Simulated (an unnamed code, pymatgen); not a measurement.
## From a powder pattern to the unit cell

The list is the powder pattern of one crystalline phase, taken with neutrons of λ = 1.225 Å. It contains Tl and Mo.

The pattern is calculated, not measured: kinematic powder neutron diffraction, constant wavelength, bound coherent scattering lengths of natural elements, Lorentz factor 1/(sin² θ cos θ), nuclear scattering alone (pymatgen; isotropic B of 0.36 Å² (Tl) and 0.57 Å² (Mo)). Listed are lines of intensity 2 or more between 10° and 80°.

2θ in degrees (relative intensity): 26.944 (23), 30.467 (23), 31.026 (100), 41.117 (20), 47.596 (29), 54.495 (34), 55.542 (5.8), 57.570 (41), 57.908 (31), 63.404 (5.7), 64.677 (8.9), 70.175 (7.8), 75.219 (20), 76.105 (6.8), 78.133 (37)

**Task.** Index the lines, give the cell and say what the absences tell of the space group.

The lines index on hexagonal axes, where 1/d² = 4(h² + hk + k²)/(3a²) + l²/c². Least squares over the listed lines gives 4/(3a²) = 0.144673 and 1/c² = 0.046006 Å⁻².

| 2θ (°) | 1/d² obs | hkl | 1/d² calc |
| --- | --- | --- | --- |
| 26.944 | 0.14467 | 100 | 0.14467 |
| 30.467 | 0.18403 | 002 | 0.18403 |
| 31.026 | 0.19068 | 101 | 0.19068 |
| 41.117 | 0.32871 | 102 | 0.32870 |
| 47.596 | 0.43401 | 110 | 0.43402 |
| 54.495 | 0.55874 | 103 | 0.55873 |
| 55.542 | 0.57869 | 200 | 0.57869 |
| 57.570 | 0.61805 | 112 | 0.61804 |
| 57.908 | 0.62470 | 201 | 0.62470 |
| 63.404 | 0.73610 | 004 | 0.73610 |
| 64.677 | 0.76272 | 202 | 0.76272 |
| 70.175 | 0.88077 | 104 | 0.88078 |
| 75.219 | 0.99275 | 203 | 0.99275 |
| 76.105 | 1.01272 | 210 | 1.01271 |
| 78.133 | 1.05870 | 211 | 1.05872 |

Cell: a = 3.0358 Å, c = 4.6622 Å; volume 37.2 Å³.

In the true structure no condition holds for general hkl: the lattice is primitive. The space group sets no further condition on zones or rows. Absences alone leave P3, P-3, P312, P321, P3m1, P31m, P-31m, P-3m1, P6, P-6, P6/m, P622, P6mm, P-6m2, P-62m and P6/mmm; intensities must choose among them. The listed lines don't settle it: they also obey conditions that the true group lacks (for one, hhl: l=2n), since the lines that break them are weak, overlapped or out of range. Groups such as P31c, P-31c, P6_3mc, P-62c, P6_3/mmc, P6_3, P6_3/m and P6_322, each with conditions of its own, can't be excluded from this list.

The lines alone don't give the cell's content. In the model, 1 formula unit of TlMo fills the cell, 18.6 Å³ a site, density 13.40 g/cm³.

Structure used (TlMo, P-6m2 (no. 187)):

```
site  atom    x    y    z
  1a    Tl    0    0    0
  1d    Mo  1/3  2/3  1/2
```

The structure is made up (other elements in a known structure type) and was relaxed with DFT (PBEsol) in that symmetry; it need not be stable.

Run times and hardware (TlMo), all on 4 threads of Intel Xeon Platinum 8559C (Emerald Rapids), shared host:

| program | run | level | atoms | k-mesh | cutoff | wall time |
| --- | --- | --- | --- | --- | --- | --- |
| pymatgen | neutron powder pattern | – | – | – | – | 1.2 s |
| unnamed code | cell relaxation | PBEsol | 2 | 9×9×5 | 420 eV | 3.3 s |

[Logs are printed without paths, hosts, clocks, repeated set-up lines and the standing remarks that a program may print on its own settings, such as how far it seeks lower states.]

[A formula made up here can match a known compound.]
